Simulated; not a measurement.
# Calculated records

## Random rock-salt alloy of NbC and TiC (64 atoms): cheaper and dearer calculations compared

The cell holds 64 atoms: 20 Nb, 32 C and 12 Ti. Its edges and angles: a = 8.834 Å, b = 8.834 Å, c = 8.834 Å, α = 90.0°, β = 90.0°, γ = 90.0°. It derives from NbC (rock-salt) and TiC, repeated 2×2×2. rock-salt NbC, 2 x 2 x 2 conventional cells, 12 of 32 Nb sites given to Ti at random (x = 0.375), lattice by Vegard's rule (a = 4.417 A); not relaxed, displaced by a Gaussian of 0.02 A.

| Property | Result |
| --- | --- |
| method | Kohn-Sham DFT, PBE, PAW (set soft_2), plane waves (and 4 further levels or steps) |
| program | unnamed code |
| settings of one run | cutoff 420 eV, 2×2×2 k-mesh, Fermi-Dirac occupations, smearing width 0.025 eV, threads 4, repeats 1×1×1, PAW set soft 2 |
| cost | 9 runs, 22 min in all on 4 threads of Arm Neoverse V1, shared host (the runs of this entry) |
| notes | The geometry was built by rule, was displaced at random and isn’t relaxed at this level: its force components are 0.37 eV/Å r.m.s. The host structure and its lattice constant were typed by rule, without a check against the phase diagram. |
| free energy per atom | -2017.3769 eV/atom |
| density | 6.786 g/cm³ |
| pressure | 4.303 GPa |
| r.m.s. force component | 0.3669 eV/Å |
| wall time of the 9 DFT runs | 22 min |

Tightening the reference moves its forces by 0.054 % with a cutoff of 500 eV and 39 % with the k-mesh 3×3×3, so it isn't converged in k-sampling. Of the other numerical variants, Γ point alone (61 %) lies over 1 %. Among the changes of functional, dispersion, potentials or spin set against this reference that can be judged, functional BLYP moves the forces most, by 34 meV/Å r.m.s. (9.3 %). Left aside here: spin polarised (0.013 meV/Å).

[Hosts, paths, dates, database ids (printed as entryN), source tags and the programs' standing remarks are cut or masked in the printed files.]
